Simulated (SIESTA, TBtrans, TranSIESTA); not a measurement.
# 11 atomic layers of AlP(001), P-terminated, between Al(100) leads (relaxed at zero bias, lead layers held): electron transport, part 2 of 4

Aim: how much does the transmission of 11 atomic layers of AlP(001), P-terminated, between Al(100) leads (relaxed at zero bias, lead layers held) hang on the level of theory, and what does each level cost? The current runs along the third cell vector; the first and last atoms are layers of the leads.

SIESTA 5.4.2, TranSIESTA 5.4.2 and TBtrans 5.4.2; PBE, numerical atomic orbitals (DZP), PseudoDojo norm-conserving files converted to PSML; other levels are named step by step (the session's first sound run).

So far. Step 2 (Relaxation with the leads held): The path lists 9 of the run's 10 geometries; the energy of the last one is missing from the table. From the first geometry to the last the energy changes by -1.69 eV. Step 3 (One principal layer of the lead): SIESTA lists orbital radii in bohr. The longest on the lead's atoms, 7.97 bohr, is 4.22 Å, so two such orbitals overlap up to 8.43 Å; the nearest atoms of layers two apart are 10.30 Å apart.

### Step 4. Self-consistent junction, 0 V

This step: PBE, numerical atomic orbitals (DZP), PseudoDojo norm-conserving files converted to PSML; open system by non-equilibrium Green functions (TranSIESTA 5.4.2).

System of this step: 11 atomic layers of AlP(001), P-terminated, between Al(100) leads as built, then relaxed. The cell holds 37 atoms: 31 Al and 6 P. Its edges and angles: a = 4.040 Å, b = 4.040 Å, c = 39.998 Å, α = 90.0°, β = 90.0°, γ = 90.0°. Regions: left electrode layer, 8 atoms (8 Al); scattering region, 21 atoms (15 Al and 6 P); right electrode layer, 8 atoms (8 Al). The structure's axis is c.

Now the junction itself. A periodic cycle gives a start, then the density is found from Green functions with open boundaries, summed on a complex contour that starts below the deepest valence shell.

Input file DEV.fdf:

```
SystemLabel DEV
NumberOfAtoms 37
NumberOfSpecies 2
%block ChemicalSpeciesLabel
  1 13 Al
  2 15 P
%endblock ChemicalSpeciesLabel
LatticeConstant 1.0 Ang
%block LatticeVectors
  4.040000 0.000000 0.000000
  0.000000 4.040000 0.000000
  0.000000 0.000000 39.997954
%endblock LatticeVectors
AtomicCoordinatesFormat Ang
%block AtomicCoordinatesAndAtomicSpecies
  0.000000 0.000000 1.010000 1
  2.020000 2.020000 1.010000 1
  2.020000 0.000000 3.030000 1
  0.000000 2.020000 3.030000 1
  0.000000 0.000000 5.050000 1
  2.020000 2.020000 5.050000 1
  2.020000 0.000000 7.070000 1
  0.000000 2.020000 7.070000 1
  -0.000000 0.000000 8.931673 1
  2.020000 2.020000 9.049515 1
  2.020000 0.000000 10.829598 1
  -0.000000 2.020000 10.963341 1
  -0.000000 -0.000000 12.488800 2
  2.020000 0.000000 13.826190 1
  2.020000 2.020000 15.106430 2
  0.000000 2.020000 16.402394 1
  -0.000000 0.000000 17.693871 2
  2.020000 0.000000 18.989101 1
  2.020000 2.020000 20.284496 2
  0.000000 2.020000 21.575761 1
  -0.000000 0.000000 22.872847 2
  2.020000 -0.000000 24.154937 1
  2.020000 2.020000 25.496929 2
  2.020000 0.000000 27.158536 1
  0.000000 2.020000 27.022733 1
  0.000000 0.000000 28.946862 1
  2.020000 2.020000 29.072632 1
  2.020000 0.000000 30.959739 1
  0.000000 2.020000 30.973432 1
  0.000000 0.000000 32.927954 1
  2.020000 2.020000 32.927954 1
  2.020000 0.000000 34.947954 1
  0.000000 2.020000 34.947954 1
  0.000000 0.000000 36.967954 1
  2.020000 2.020000 36.967954 1
  2.020000 0.000000 38.987954 1
  0.000000 2.020000 38.987954 1
%endblock AtomicCoordinatesAndAtomicSpecies
XC.Functional GGA
XC.Authors PBE
PAO.BasisSize DZP
PAO.EnergyShift 0.01 Ry
PAO.SplitNorm 0.15
Mesh.Cutoff 250 Ry
ElectronicTemperature 300 K
Spin non-polarized
MaxSCFIterations 200
SCF.MustConverge true
SCF.DM.Tolerance 0.002
SCF.H.Tolerance 0.03 eV
TS.SCF.DM.Tolerance 0.0001
TS.SCF.H.Tolerance 2.205e-04 Ry
SCF.Mixer.Method Pulay
SCF.Mixer.Weight 0.05
SCF.Mixer.History 10
WriteMullikenPop 1
%block kgrid.MonkhorstPack
  6 0 0 0.0
  0 6 0 0.0
  0 0 2 0.0
%endblock kgrid.MonkhorstPack
%block TS.Elecs
  Left
  Right
%endblock TS.Elecs
%block TS.Elec.Left
  HS ELEC.TSHS
  DM-init bulk
  chemical-potential Left
  semi-inf-direction -A3
  electrode-position 1
  bulk true
  Eta 0.0001 eV
  Out-of-core true
  tbt.Out-of-core false
%endblock TS.Elec.Left
%block TS.Elec.Right
  HS ELEC.TSHS
  DM-init bulk
  chemical-potential Right
  semi-inf-direction +A3
  electrode-position end -1
  bulk true
  Eta 0.0001 eV
  Out-of-core true
  tbt.Out-of-core false
%endblock TS.Elec.Right
%block TS.ChemPots
  Left
  Right
%endblock TS.ChemPots
%block TS.ChemPot.Left
  mu V/2
  contour.eq
    begin
      C-Left
      T-Left
    end
%endblock TS.ChemPot.Left
%block TS.Contour.C-Left
  part circle
  from -30.0 eV + V/2 to -10 kT + V/2
  points 25
  method g-legendre
%endblock TS.Contour.C-Left
%block TS.Contour.T-Left
  part tail
  from prev to inf
  points 10
  method g-fermi
%endblock TS.Contour.T-Left
%block TS.ChemPot.Right
  mu -V/2
  contour.eq
    begin
      C-Right
      T-Right
    end
%endblock TS.ChemPot.Right
%block TS.Contour.C-Right
  part circle
  from -30.0 eV - V/2 to -10 kT - V/2
  points 25
  method g-legendre
%endblock TS.Contour.C-Right
%block TS.Contour.T-Right
  part tail
  from prev to inf
  points 10
  method g-fermi
%endblock TS.Contour.T-Right
TS.Elecs.Neglect.Principal true
TS.Contours.Eq.Pole 2.5 eV
%block TS.Contours.nEq
  neq
%endblock TS.Contours.nEq
%block TS.Contour.nEq.neq
  part line
  from -|V|/2 - 5 kT to |V|/2 + 5 kT
  delta 0.02 eV
  method mid-rule
%endblock TS.Contour.nEq.neq
Diag.ParallelOverK true
SaveElectrostaticPotential true
DM.UseSaveDM true
SolutionMethod transiesta
TS.Voltage 0 eV
TS.SCF.dQ.Converge false
TS.Contours.nEq.Eta 0.005 eV
```

Command:

```console
OMP_NUM_THREADS=1 mpirun -n 4 siesta DEV.fdf > dzp.scf0.out
```

The log of the run:

```text
[set-up: chosen lines alone; mixer, timer, moment and ruler lines and repeats of a warning are left out throughout]
                           *  WELCOME TO SIESTA  *
reinit: Reading from file DEV.fdf
reinit: System Label: DEV
# WARNING: This information might be incomplete!
siesta: System type = bulk
initatomlists: Number of atoms, orbitals, and projectors:     37   481   666
redata: Spin configuration                          = none
redata: Mesh Cutoff                                 =   250.0000 Ry
redata: Max. number of SCF Iter                     =      200
Total number of electrons:   123.000000
siesta: k-grid: Number of k-points = 46
Electrode: Left has very few k-points in the semi-infinite direction, at least 20 is recommended.
ts: Voltage                                         =    0.0000 Volts
ts: Electronic temperature                          =  300.000000 K
ts: Solution method                                 =    BTD
ts:           >> Electrodes <<
ts: >> Left
ts:   Semi-infinite direction for electrode         = negative wrt. E3
ts:   Chemical shift                                =    0.000000 eV
ts:   Electronic temperature                        =  300.000000 K
ts:   Bulk H, S in electrode region                 =    T
ts: >> Right
ts:   Semi-infinite direction for electrode         = positive wrt. E3
ts:   Chemical shift                                =    0.000000 eV
ts:   Electronic temperature                        =  300.000000 K
ts:   Bulk H, S in electrode region                 =    T
ts:            >> Residual contour <<
ts:    Number of poles                              =   16
ts:          >> Equilibrium contour <<
 Left principal cell is perfect!
 Right principal cell is perfect!
Attempting to read DM, EDM from TSDE file... Failed...
Attempting to read DM from file... Failed...
transiesta: Initialization run using siesta
InitMesh: MESH = 40 x 40 x 384 = 614400
InitMesh: Mesh cutoff (required, used) =   250.000   254.735 Ry
[...]
iscf     Eharris(eV)        E_KS(eV)     FreeEng(eV)     dDmax    Ef(eV) dHmax(eV)
   scf:    1    -2951.879186    -3068.210254    -3068.234767  1.781914 -4.501481 49.723637
   scf:    2    -2269.073933    -2852.530209    -2852.563553  0.127142 -5.494943189.265472
   scf:    3    -3082.909384    -3086.175822    -3086.198134  0.094814 -4.608987  4.047211
   scf:    4    -3086.330283    -3086.336527    -3086.358996  0.005677 -4.629562  5.184760
   scf:    5    -3086.210321    -3086.397737    -3086.420184  0.002110 -4.635726  5.110106
   scf:    6    -3086.776476    -3086.634796    -3086.657335  0.005519 -4.674308  1.932555
   scf:    7    -3086.820748    -3086.738801    -3086.761393  0.005726 -4.697694  0.549351
   scf:    8    -3086.912339    -3086.833635    -3086.856426  0.009043 -4.723025  0.857723
   scf:    9    -3086.901477    -3086.882482    -3086.905515  0.009000 -4.741856  1.570531
   scf:   10    -3086.929887    -3086.917668    -3086.940794  0.011502 -4.802536  0.191550
   scf:   11    -3086.908375    -3086.915377    -3086.938563  0.002285 -4.821603  0.799850
   scf:   12    -3086.908809    -3086.918414    -3086.941669  0.003048 -4.838305  0.675416
   scf:   13    -3086.921819    -3086.921107    -3086.944374  0.001803 -4.853378  0.117085
   scf:   14    -3086.921582    -3086.921358    -3086.944635  0.000894 -4.860245  0.071186
   scf:   15    -3086.921728    -3086.921556    -3086.944854  0.001005 -4.868382  0.032268
   scf:   16    -3086.921717    -3086.921648    -3086.944961  0.000509 -4.872719  0.034928
   scf:   17    -3086.921634    -3086.921646    -3086.944974  0.000595 -4.877814  0.007975
SCF Convergence by DM+H criterion
max |DM_out - DM_in|         :     0.0005946133
max |H_out - H_in|      (eV) :     0.0079745287
SCF cycle converged after 17 iterations
[...]
*  WELCOME TO TRANSIESTA  *
[...]
transiesta: Initializing bulk DM in electrodes.
[...]
transiesta: Charge distribution, target =    123.00000
Total charge                  [Q]  :    123.18574
Device                        [D]  :     72.48292
Left                          [E1] :    21.60762
Left                 / device [C1] :     2.57238
Right                         [E2] :    21.60762
Right                / device [C2] :     2.52282
Other                         [O]  :      2.39238
Excess charge                [dQ]  :  1.85738E-01
ts-q:         D        E1        C1        E2        C2         dQ
ts-q:    75.601    21.608     2.332    21.608     2.496  0.304E+01
[...]
iscf     Eharris(eV)        E_KS(eV)     FreeEng(eV)     dDmax    Ef(eV) dHmax(eV)
ts-scf:    1    -3577.162466    -3592.924373    -3592.924373  0.681016 -4.877814 43.439873
ts-q:   767.283    21.608  -345.035    21.608 -1037.477 -0.693E+03
ts-scf:    2  9161036.139499  3481057.959590  3481057.959590845.626927 -4.877814**********
ts-q:   202.961    21.608  -247.120    21.608     2.660 -0.119E+03
ts-scf:    3  1315576.257361   256734.242345   256734.242345845.020367 -4.877814**********
[... further lines left out ...]
ts-q:    73.036    21.608     2.078    21.608     2.282  0.365E-02
ts-scf:   21    -3603.590191    -3604.006925    -3604.006925  0.009781 -4.877814  0.231985
ts-q:    73.046    21.608     2.083    21.608     2.281  0.169E-01
ts-scf:   22    -3604.275007    -3604.138820    -3604.138820  0.003706 -4.877814  0.502941
ts-q:    73.032    21.608     2.072    21.608     2.279 -0.967E-02
ts-scf:   23    -3603.580836    -3603.869300    -3603.869300  0.002511 -4.877814  0.051448
ts-q:    73.045    21.608     2.082    21.608     2.281  0.153E-01
ts-scf:   24    -3604.416194    -3604.137308    -3604.137308  0.004173 -4.877814  0.463909
ts-q:    73.027    21.608     2.068    21.608     2.279 -0.177E-01
ts-scf:   25    -3603.414593    -3603.788141    -3603.788141  0.005381 -4.877814  0.104417
ts-q:    73.031    21.608     2.072    21.608     2.280 -0.983E-02
ts-scf:   26    -3603.970268    -3603.877418    -3603.877418  0.001315 -4.877814  0.078366
ts-q:    73.028    21.608     2.071    21.608     2.280 -0.136E-01
ts-scf:   27    -3603.798379    -3603.838962    -3603.838962  0.000867 -4.877814  0.012754
ts-q:    73.030    21.608     2.074    21.608     2.281 -0.736E-02
ts-scf:   28    -3603.987013    -3603.911399    -3603.911399  0.000876 -4.877814  0.096626
ts-q:    73.026    21.608     2.072    21.608     2.281 -0.125E-01
ts-scf:   29    -3603.801109    -3603.857765    -3603.857765  0.000938 -4.877814  0.021572
ts-q:    73.027    21.608     2.073    21.608     2.281 -0.117E-01
ts-scf:   30    -3603.874936    -3603.866133    -3603.866133  0.000128 -4.877814  0.016564
ts-q:    73.027    21.608     2.073    21.608     2.281 -0.125E-01
ts-scf:   31    -3603.847952    -3603.857254    -3603.857254  0.000121 -4.877814  0.008813
ts-q:    73.027    21.608     2.072    21.608     2.281 -0.126E-01
ts-scf:   32    -3603.854376    -3603.855853    -3603.855853  0.000076 -4.877814  0.001752
SCF Convergence by DM+H criterion
max |DM_out - DM_in|         :     0.0000756488
max |H_out - H_in|      (eV) :     0.0017520766
     Q(TS) - Q(dev)          :    -0.0126290677
SCF cycle converged after 32 iterations
[...]
siesta: E_KS(eV) =            -3088.6039
[...]
Max    0.757501    constrained
[...]
Max    0.757501    constrained
[...]
transiesta: Charge distribution, target =    123.00000
Total charge                  [Q]  :    122.98737
Device                        [D]  :     73.02651
Left                          [E1] :    21.60762
Left                 / device [C1] :     2.07236
Right                         [E2] :    21.60762
Right                / device [C2] :     2.28087
Other                         [O]  :      2.39238
Excess charge                [dQ]  : -1.26291E-02
[...]
siesta: Final energy (eV):
siesta:  Band Struct. =   -1222.578676
siesta:       Kinetic =    1129.163276
siesta:       Hartree =     134.392355
siesta:         Edftu =       0.000000
siesta:       Eso     =       0.000000
siesta:    Ext. field =       0.000000
siesta:         Exch. =   -1082.819092
siesta:         Corr. =    -167.825939
siesta:     Bulk bias =       0.000000
siesta:   Exch.-corr. =   -1250.645031
siesta:  Ion-electron =   -1339.256328
siesta:       Ion-ion =   -1762.258160
siesta:       Ekinion =       0.000000
siesta: D3 dispersion =       0.000000
siesta:         Total =   -3088.603887
ts:         E-dN  =       0.000000
ts:     Band Stru =    -799.371469
ts:       Kinetic =     774.182231
ts:      Ion-elec =   -1499.527249
ts:         Total =   -3603.855853
siesta:         Fermi =      -4.877814
[...]
WARNING: BASIS_ENTHALPY and BASIS_HARRIS_ENTHALPY files are deprecated. They will be removed in future releases.
[...]
Job completed
Job completed
```

Elapsed: 7.7 min, on 4 MPI ranks of Arm Neoverse V1, shared host; peak memory 1.7 GiB.

Numbers from this step:

```
orbitals                         : 481
excess charge of the open region : -0.0126 e
```

The open region is not held to a fixed charge; it ends 0.013 electron under neutrality, which is small. The largest force on an atom between the electrode layers and over 3 Å from them is 0.31 eV/Å.

[end of part 2 of 4]

[Logs are printed without paths, hosts, clocks, repeated set-up lines and the standing remarks that a program may print on its own settings, such as how far it seeks lower states.]

[Hosts, paths, dates, database ids (printed as entryN), source tags and the programs' standing remarks are cut or masked in the printed files.]

[The hand estimate by Mott's formula is printed only where it lies within 25 % of the full integral.]
